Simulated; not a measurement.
# Simulated STM of Al(110) with every second atom of each close-packed row removed, part 3 of 3

What would an STM show on Al(110) with every second atom of each close-packed row removed at several biases?

Plane-wave DFT, PBE, built-in PAW (the session's first sound run).

So far, work function, upper face (eV): step 2 (relaxing the slab) 4.26; step 3 (images and spectra) 4.27.

## Step 4: A changed input

Level of this step: plane-wave DFT, PBE, built-in PAW; Tersoff-Hamann images.

A run with a changed input: it repeats the earlier run that gave the images with kpoints.mp_grid.grid from [16, 10, 1] to [4, 3, 1]; its output block differs too.

Input file input.yaml:

```yaml
crystal:
  lattice:
    - [4.05, 0.0, 0.0]
    - [0.0, 5.7275649276, 0.0]
    - [0.0, 0.0, 22.7275649276]
  atoms:
    - { symbol: Al, position: [0.0, 0.0, 0.3739951916] }
    - { symbol: Al, position: [0.0, 0.5, 0.3739951916] }
    - { symbol: Al, position: [0.5, 0.25, 0.4369975958] }
    - { symbol: Al, position: [0.5, 0.75, 0.4369975958] }
    - { symbol: Al, position: [0.0, 0.0, 0.4981595032] }
    - { symbol: Al, position: [0.0, 0.5, 0.5018435696] }
    - { symbol: Al, position: [0.5, 0.2582212402, 0.5645454765] }
    - { symbol: Al, position: [0.5, 0.7417787598, 0.5645454765] }
    - { symbol: Al, position: [0.0, 0.0, 0.6179596223] }
kpoints:
  mp_grid: { grid: [4, 3, 1] }
hamiltonian:
  xc: pbe
scf:
  occupations: { method: fermi_dirac, width: 0.05 }
  convergence: { dr2_threshold: 1.0e-09 }
  n_extra_bands: 20
efield:
  axis: 3
  dipole_correction: true
  ramp_position: 0.97
  ramp_width: 0.06
output:
  band_densities: [{ e_range: [-1.0, 0] }, { e_range: [0, 1.0] }]
  write_potential: true
  write_density: true
  volumetric_format: npy
```

Launch:

```sh
> dft run input.yaml --threads 2 --pin off --max-ram 3072MiB --backend cpu --events-out ev --progress --plain --runs-dir out
```

Numbers of over 12 decimals in the logs are rounded to 6 here.

What it wrote:

```text
[...]
Crystal: 9 atoms, lattice volume = 527.203 Å³
Basis set: ecut = 420 eV, 10369 PW (Γ)
Bands: 34, of which v1, the nominal top of the filled ones, is band 14 counted from 1 (13 counted from 0)
Symmetry: 4 space group operations
[...]
k-points: 6 of 12
[...]
SCF iter   1: F=—  HF=-4834.281959 eV  |F-HF|=—  |Δ(HF+E_count)|=         —  Δρ=2.38e-3  dr2=2.95e-1  ethr=1.77e-3  p=0.000 e·Å  D=1.16e-4 V/Å  ΔV_dip=-0.00 eV  dr2_dipole=8.03e-2  V_vac-E_F(+/−)=4.25/4.25 eV  ⟨swp⟩=8.5  Hψ=1250  notcnv=0  defer=34
[...]
SCF iter  10: F=-4834.254025 eV  HF=-4834.254025 eV  |F-HF|=6.42e-10  |Δ(HF+E_count)|=   5.39e-9  Δρ=2.36e-7  dr2=7.16e-10  ethr=3.70e-12  p=-0.040 e·Å  D=-1.38e-2 V/Å  ΔV_dip=0.31 eV  dr2_dipole=1.96e-11  V_vac-E_F(+/−)=4.33/4.01 eV  ⟨swp⟩=15.3  Hψ=1433  notcnv=0
SCF 1 converged in 10 iterations: F = -4834.254025 eV  dr2 = 7.16e-10
[...]
SCF converged after 10 iterations
Free energy (F): -4834.254025 eV
[...]
Internal energy: -4834.171069 eV  (E = F + TS)
E sigma→0 (E₀):  -4834.212547 eV
Entropy (-TS):   -0.082956 eV (-9.217 meV/atom)
Fermi energy:    -0.770768 eV
Dipole field:    D = -0.013779 V/Å  (p = -0.040146 e·Å, saw-weighted, corrected)
Work function:   Φ+ = 4.3275 eV   Φ− = 4.0143 eV
[...]
--- Band table (eV; the first three rows and the last of 6) ---
  k-point 0: bands = [... 10 lower, -1.4108, -1.0265, -0.8678, -0.6386, 0.6568, 1.2780, 1.4907, 1.5395, ... 16 higher]
  k-point 1: bands = [... 10 lower, -0.9363, -0.8812, -0.6084, -0.4174, -0.1033, 0.6473, 1.0223, 1.0899, ... 16 higher]
  k-point 2: bands = [... 10 lower, -1.6941, -1.5361, -1.2846, -1.2763, -0.7137, 0.0910, 0.6812, 0.8098, ... 16 higher]
  k-point 5: bands = [... 10 lower, -2.0197, -1.5663, -1.2563, -0.7865, -0.7778, 0.4185, 0.4603, 1.0795, ... 16 higher]
--- Band densities, each state counted as filled ---
  window                                       electrons  max residual (eV)  cut levels
  e_range: [-1, 0]                              5.833333             3.4e-6           0
  e_range: [0, 1]                               2.833333             4.6e-4           0
```

It took 12 s on 2 threads of Arm Neoverse N1, shared host; peak memory 0.57 GiB; 22 s of CPU time.

```csv
quantity,this run,earlier run,difference
"work function, upper face (eV)",4.327,4.273,0.054
"work function, lower face (eV)",4.014,4.034,-0.019
dipole along the normal (e·Å),-0.04015,-0.03069,-0.0095
decay constant at -1 V (Å⁻¹),1.233,1.157,0.076
"corrugation at -1 V, setpoint from 3.5 Å (Å)",1.481,1.236,0.24
decay constant at +1 V (Å⁻¹),0.9889,1.024,-0.035
"corrugation at +1 V, setpoint from 3.5 Å (Å)",0.7610,0.9402,-0.18
```

What moves beyond 0.01 in its unit (for the dipole 0.5 % and 5e-5 e·Å, for corrugations under 0.1 Å a tenth of their size): dipole along the normal (-0.00946 e·Å), corrugation at -1 V, setpoint from 3.5 Å (+0.245 Å), corrugation at +1 V, setpoint from 3.5 Å (-0.179 Å), decay constant at -1 V (+0.0756 Å⁻¹) and work function, upper face (+0.0544 eV), among others.

The change shows in the results, which are not taken further.

## Step 5: Varying the input: basis.xc_grid = 4 and crystal.symmetry = {"detect": false}

Another changed input: it repeats the earlier run that gave the images with basis.xc_grid to 4 and crystal.symmetry to detect: false; its output block differs too.

Edit input.yaml of step 4 so:

```diff
@@ -15,4 +15,5 @@
     - { symbol: Al, position: [0.0, 0.0, 0.6179596223] }
+  symmetry: { detect: false }
 kpoints:
-  mp_grid: { grid: [4, 3, 1] }
+  mp_grid: { grid: [16, 10, 1] }
 hamiltonian:
@@ -33 +34,3 @@
   volumetric_format: npy
+basis:
+  xc_grid: 4
```

What it wrote:

```text
[...]
Crystal: 9 atoms, lattice volume = 527.203 Å³
Basis set: ecut = 420 eV, 10369 PW (Γ), exchange–correlation on 120×160×640 points (64 copies of the dense FFT grid, shifted against one another)
Bands: 34, of which v1, the nominal top of the filled ones, is band 14 counted from 1 (13 counted from 0)
Symmetry: 1 space group operations
k-points: 82 of 160 (time reversal used)
[...]
SCF iter   1: F=—  HF=-4834.443671 eV  |F-HF|=—  |Δ(HF+E_count)|=         —  Δρ=1.34e-3  dr2=1.17e-1  ethr=1.77e-3  p=0.000 e·Å  D=1.16e-4 V/Å  ΔV_dip=-0.00 eV  dr2_dipole=5.57e-2  V_vac-E_F(+/−)=4.11/4.11 eV  ⟨swp⟩=8.6  Hψ=17404  notcnv=0  defer=473
[...]
SCF iter   9: F=-4834.439332 eV  HF=-4834.439332 eV  |F-HF|=2.61e-10  |Δ(HF+E_count)|=   5.07e-9  Δρ=8.54e-8  dr2=7.49e-11  ethr=3.70e-12  p=-0.031 e·Å  D=-1.05e-2 V/Å  ΔV_dip=0.24 eV  dr2_dipole=2.80e-13  V_vac-E_F(+/−)=4.27/4.03 eV  ⟨swp⟩=17.7  Hψ=18176  notcnv=0
SCF 1 converged in 9 iterations: F = -4834.439332 eV  dr2 = 7.49e-11
[...]
SCF converged after 9 iterations
Free energy (F): -4834.439332 eV
[...]
Internal energy: -4834.390448 eV  (E = F + TS)
E sigma→0 (E₀):  -4834.414890 eV
Entropy (-TS):   -0.048885 eV (-5.432 meV/atom)
Fermi energy:    -0.710756 eV
Dipole field:    D = -0.010531 V/Å  (p = -0.030682 e·Å, saw-weighted, corrected)
Work function:   Φ+ = 4.2731 eV   Φ− = 4.0337 eV
[...]
--- Band table (eV; the first three rows and the last of 82) ---
  k-point 0: bands = [... 10 lower, -1.5090, -1.1065, -0.9247, -0.6813, 0.5966, 1.1806, 1.3663, 1.4829, ... 16 higher]
  k-point 1: bands = [... 10 lower, -1.3695, -0.8899, -0.7351, -0.6564, 0.5376, 0.5780, 1.0686, 1.5779, ... 16 higher]
  k-point 2: bands = [... 10 lower, -1.2290, -0.7946, -0.7253, -0.2450, -0.1327, 0.5982, 1.0208, 1.4498, ... 16 higher]
  k-point 81: bands = [... 10 lower, -2.3559, -2.1181, -1.2046, 0.3564, 0.5898, 0.7673, 0.9112, 0.9685, ... 16 higher]
--- Band densities, each state counted as filled ---
  window                                       electrons  max residual (eV)  cut levels
  e_range: [-1, 0]                              4.600000             6.1e-6           0
  e_range: [0, 1]                               3.987500             5.0e-4           0
```

The job ended after 2.7 min (2 threads; peak memory 2.2 GiB).

Numbers from this step:

- energy at zero smearing: -4834.4149 eV
- dipole along the normal: -0.03068 e·Å
- step between the vacuum levels: 0.2393 eV

Tip height over the top atom over a1 and a2. Constant current at the density 6.659e-05 e/Å^3, sample bias -1 V.

Values in Å, 12 rows by 16 columns, each cell a mean:
```
3.86 3.85 3.82 3.77 3.71 3.64 3.57 3.51 3.50 3.53 3.60 3.67 3.74 3.80 3.84 3.86
3.78 3.77 3.74 3.69 3.63 3.55 3.48 3.42 3.41 3.45 3.51 3.59 3.66 3.71 3.76 3.78
3.65 3.63 3.60 3.55 3.49 3.41 3.33 3.28 3.26 3.30 3.37 3.45 3.52 3.58 3.62 3.64
3.42 3.41 3.37 3.32 3.25 3.18 3.10 3.05 3.03 3.07 3.13 3.21 3.29 3.35 3.39 3.42
3.18 3.16 3.13 3.08 3.01 2.94 2.87 2.82 2.81 2.84 2.90 2.97 3.04 3.10 3.15 3.17
3.01 2.99 2.96 2.91 2.85 2.78 2.72 2.68 2.67 2.70 2.75 2.81 2.88 2.93 2.98 3.00
3.09 3.08 3.05 2.99 2.93 2.86 2.80 2.75 2.74 2.77 2.82 2.89 2.96 3.02 3.06 3.09
3.33 3.32 3.28 3.23 3.16 3.09 3.01 2.96 2.95 2.98 3.05 3.12 3.19 3.26 3.30 3.32
3.55 3.54 3.51 3.46 3.39 3.31 3.24 3.18 3.17 3.20 3.27 3.35 3.42 3.48 3.53 3.55
3.74 3.73 3.69 3.65 3.58 3.51 3.43 3.38 3.36 3.40 3.47 3.54 3.61 3.67 3.71 3.74
3.84 3.83 3.80 3.75 3.69 3.61 3.54 3.48 3.47 3.51 3.57 3.65 3.72 3.77 3.81 3.83
3.88 3.87 3.84 3.79 3.73 3.66 3.59 3.53 3.52 3.56 3.62 3.69 3.76 3.82 3.86 3.88
```
Columns: a1 from 0 to 0.967; rows upwards: a2 from 0 to 0.95.

Tip height over the top atom over a1 and a2. Constant current at the density 1.173e-04 e/Å^3, sample bias +1 V.

Ten even steps from '0' (2.88 Å) to '9' (3.82 Å):
```
999999999888888888888899999999
999999988888777777788888999999
888888888777777777777788888888
888877777766666666666777777888
777766666655555555555666666777
555555555444444444444455555555
444444333333222222233333344444
333222222211111111111222222233
111111111000000000000011111111
111111000000000000000000011111
111111111000000000000011111111
333222222211111111111222222233
444444333333222222233333344444
555555555444444444444455555555
777766666655555555555666666777
888877777766666666666777777888
888888888777777777777788888888
999999988888777777788888999999
999999999888888888888899999999
999999999888888888888899999999
```
Columns: a1 from 0 to 0.967; rows upwards: a2 from 0 to 0.95.

```csv
quantity,this run,earlier run,difference
"work function, upper face (eV)",4.273,4.273,-2.3e-5
"work function, lower face (eV)",4.034,4.034,4.1e-5
dipole along the normal (e·Å),-0.03068,-0.03069,8.2e-6
decay constant at -1 V (Å⁻¹),1.157,1.157,-1.8e-4
"corrugation at -1 V, setpoint from 3.5 Å (Å)",1.236,1.236,8.8e-6
decay constant at +1 V (Å⁻¹),1.024,1.024,-2.5e-4
"corrugation at +1 V, setpoint from 3.5 Å (Å)",0.9402,0.9402,3.6e-5
```

Nothing in the table moves by 0.01 in its unit (for the dipole 0.5 % and 5e-5 e·Å).

## Step 6: Results

- work function: 4.27 eV
- filled states, sample bias -0.3 V, setpoint the mean density at 3.5 Å: corrugation 1.6 Å, highest over Al
- filled states, sample bias -1 V, setpoint the mean density at 3.5 Å: corrugation 1.2 Å, highest over Al
- filled states, sample bias -2 V, setpoint the mean density at 3.5 Å: corrugation 1.1 Å, highest over Al
- empty states, sample bias +0.3 V, setpoint the mean density at 3.5 Å: corrugation 1.1 Å, highest over Al
- empty states, sample bias +1 V, setpoint the mean density at 3.5 Å: corrugation 0.94 Å, highest over Al
- empty states, sample bias +2 V, setpoint the mean density at 3.5 Å: corrugation 0.85 Å, highest over Al

What this shows: The bright spots lie over Al in the filled states and over Al in the empty states, with corrugations from 0.85 to 1.6 Å. Between 3 and 5 Å the density falls as exp(−2κz) with κ from 0.97 to 1.20 Å⁻¹, so the current drops by a factor of 7.0 to 11 per ångström. The Tersoff-Hamann model takes an s-wave tip and leaves out forces between tip and sample. The in-plane cell was held at the value typed in, not relaxed.

[Logs are printed without paths, hosts, clocks, repeated set-up lines and the standing remarks that a program may print on its own settings, such as how far it seeks lower states.]

[Hosts, paths, dates, database ids (printed as entryN), source tags and the programs' standing remarks are cut or masked in the printed files.]
